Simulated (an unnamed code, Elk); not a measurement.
# H3Pt: X-ray structure factors from the self-consistent density, part 2 of 2

Structure refinements treat a crystal as free atoms side by side. For a made-up structure of H3Pt (cell and positions from a PBEsol relaxation) the runs below show what the calculated density changes in F(hkl).

Elk 11.2.3 (patched build); all-electron DFT.

So far: Starting point; Ground state and structure factors; The highest occupied states alone.

The structure was built from a prototype and need not be the compound's stable phase.

### 4. Another functional

Level of this step: DFT, PBEsol, all-electron APW+lo, Dirac cores, scalar-relativistic bands, static density, no spin (Elk).

The difference from free atoms is small, so it is set against the change that PBEsol makes.

The input, elk.in:

```
tasks
  0
  195

xctype
  22

spinpol
  .false.

rgkmax
  7.0

gmaxvr
  14.0

lmaxo
  7

lmaxapw
  8

swidth
  0.002

tshift
  .false.

ramdisk
  .false.

hmaxvr
  5.5

maxscl
  120

epspot
  1e-06

sppath
  './'

avec
  5.53996692850 -0.00000000000 0.00000000000
  0.00000000000 5.53996692850 -0.00000000000
  0.00000000000 -0.00000000000 5.53996692850

atoms
  2
  'Pt.in'
  1
  0.0000000000 -0.0000000000 -0.0000000000   0.000000 0.000000 0.000000
  'H.in'
  3
  0.5000000000 0.5000000000 0.0000000000   0.000000 0.000000 0.000000
  0.5000000000 -0.0000000000 0.5000000000   0.000000 0.000000 0.000000
  -0.0000000000 0.5000000000 0.5000000000   0.000000 0.000000 0.000000

ngridk
  8 8 8
```

On the command line:

```
$ OMP_NUM_THREADS=4 elk
```

Numbers of over 12 decimals in the logs are rounded to 6 here.

The program printed:

```text
┌─────────────────────────┐
│ Elk code version 11.2.3 │
└─────────────────────────┘

All units are atomic (Hartree, Bohr, etc.)

┌─────────────────────────────────────────────────┐
│ Ground-state run starting from atomic densities │
└─────────────────────────────────────────────────┘

Lattice vectors :
   5.539966929      -0.000000000       0.000000000
   0.000000000       5.539966929      -0.000000000
   0.000000000      -0.000000000       5.539966929

Reciprocal lattice vectors :
   1.134155743      -0.000000000      -0.000000000
[...]
species : 1 (Pt)
   atom 1                    :    76.90387861     (  0.5143689958E-03)
  species : 2 (H)
[...]
atom 2                    :   0.5911912444     (   0.000000000    )
   atom 3                    :   0.5911912444     (   0.000000000    )
 total in muffin-tins        :    78.67745234
 total calculated charge     :    80.99773116
 total charge                :    81.00000000
 error                       :   0.2268844637E-02

┌──────────────────────────────┐
│ Self-consistent loop stopped │
└──────────────────────────────┘

Warning : core states of species 1 leak from the muffin-tin :   0.5143689958E-03

Wrote STATE.OUT
[key lines of the parts left out:]
total energy                :     -18443.242430549
```

Against the first run R = 0.01 %; the largest change is -0.038 at 111.

### 5. A coarser k-mesh

About half the k-points along each axis test the sampling.

elk.in, as its differences from that of step 4:

```diff
@@ -5,3 +5,3 @@
 xctype
-  22
+  20
 
@@ -60,2 +60,2 @@
 ngridk
-  8 8 8
+  4 4 4
```

On the command line:

```
$ OMP_NUM_THREADS=4 elk
```

The program printed:

```text
┌─────────────────────────┐
│ Elk code version 11.2.3 │
└─────────────────────────┘

All units are atomic (Hartree, Bohr, etc.)

┌─────────────────────────────────────────────────┐
│ Ground-state run starting from atomic densities │
└─────────────────────────────────────────────────┘

Lattice vectors :
   5.539966929      -0.000000000       0.000000000
   0.000000000       5.539966929      -0.000000000
   0.000000000      -0.000000000       5.539966929

Reciprocal lattice vectors :
   1.134155743      -0.000000000      -0.000000000
[...]
species : 1 (Pt)
   atom 1                    :    76.89262911     (  0.5138020482E-03)
  species : 2 (H)
[...]
atom 2                    :   0.6005327087     (   0.000000000    )
   atom 3                    :   0.6005327087     (   0.000000000    )
 total in muffin-tins        :    78.69422724
 total calculated charge     :    80.99776591
 total charge                :    81.00000000
 error                       :   0.2234093648E-02

┌──────────────────────────────┐
│ Self-consistent loop stopped │
└──────────────────────────────┘

Warning : core states of species 1 leak from the muffin-tin :   0.5138020482E-03

Wrote STATE.OUT
[key lines of the parts left out:]
total energy                :     -18448.392077256
```

Against the first run R = 0.01 %; the largest change is -0.022 at 300.

### 6. Basis size

A smaller basis shows how fast F responds to it; the change is likely larger than the basis error of the first run, but doesn't show convergence.

elk.in, as its differences from that of step 5:

```diff
@@ -11,3 +11,3 @@
 rgkmax
-  7.0
+  5.5
 
@@ -60,2 +60,2 @@
 ngridk
-  4 4 4
+  8 8 8
```

On the command line:

```
$ OMP_NUM_THREADS=4 elk
```

The program printed:

```text
┌─────────────────────────┐
│ Elk code version 11.2.3 │
└─────────────────────────┘

All units are atomic (Hartree, Bohr, etc.)

┌─────────────────────────────────────────────────┐
│ Ground-state run starting from atomic densities │
└─────────────────────────────────────────────────┘

Lattice vectors :
   5.539966929      -0.000000000       0.000000000
   0.000000000       5.539966929      -0.000000000
   0.000000000      -0.000000000       5.539966929

Reciprocal lattice vectors :
   1.134155743      -0.000000000      -0.000000000
[...]
species : 1 (Pt)
   atom 1                    :    76.88545654     (  0.5129621818E-03)
  species : 2 (H)
[...]
atom 2                    :   0.6016350303     (   0.000000000    )
   atom 3                    :   0.6016350303     (   0.000000000    )
 total in muffin-tins        :    78.69036163
 total calculated charge     :    80.99773898
 total charge                :    81.00000000
 error                       :   0.2261015727E-02

┌──────────────────────────────┐
│ Self-consistent loop stopped │
└──────────────────────────────┘

Warning : core states of species 1 leak from the muffin-tin :   0.5129621818E-03

Wrote STATE.OUT
[key lines of the parts left out:]
total energy                :     -18448.393798521
```

Against the first run R = 0.00 %; the largest change is -0.002 at 200.

### 7. Settings against the effect

| run | R against the first run (%) | R against neutral atoms, low angle (%) |
| --- | --- | --- |
| PBE, rgkmax 7 | 0.00 | 0.28 |
| PBEsol | 0.01 | 0.29 |
| k-mesh 4×4×4 | 0.01 | 0.27 |
| rgkmax 5.5 | 0.00 | 0.28 |

### 8. Results

```json
{
 "R against neutral atoms, sin θ/λ < 0.3 Å⁻¹": "0.28 %",
 "R against neutral atoms, 0.3 to 0.80 Å⁻¹": "0.16 %"
}
```

Independent neutral atoms miss the calculated amplitudes by R = 0.28 % below 0.3 Å⁻¹ and 0.16 % from there to 0.80 Å⁻¹; by shells, 0.28 % 0.15 to 0.3 (3 forms), 0.08 % 0.3 to 0.45 (3 forms), 0.18 % above 0.45 (17 forms). Bonding, aspherical density and the tables' own atoms all enter these figures, and the runs don't part them. The largest change of an amplitude is -0.22 electrons, at 110. The window's part falls from 13.0 electrons at the origin to at most 0.28 between 0.45 and 0.80 Å⁻¹. Below 0.3 Å⁻¹ the changes that finished (PBEsol, k-mesh 4×4×4 and rgkmax 5.5) move F by R = 0.02 % at most, against the 0.28 % that separates it from free atoms. Spin-orbit coupling is left out, which can matter for elements this heavy. Part of the difference isn't bonding: the tables are fits to free atoms and ions calculated by other methods than this functional. Thermal motion, anomalous dispersion and extinction are left out.

[Logs are printed without paths, hosts, clocks, repeated set-up lines and the standing remarks that a program may print on its own settings, such as how far it seeks lower states.]

[Hosts, paths, dates, database ids (printed as entryN), source tags and the programs' standing remarks are cut or masked in the printed files.]
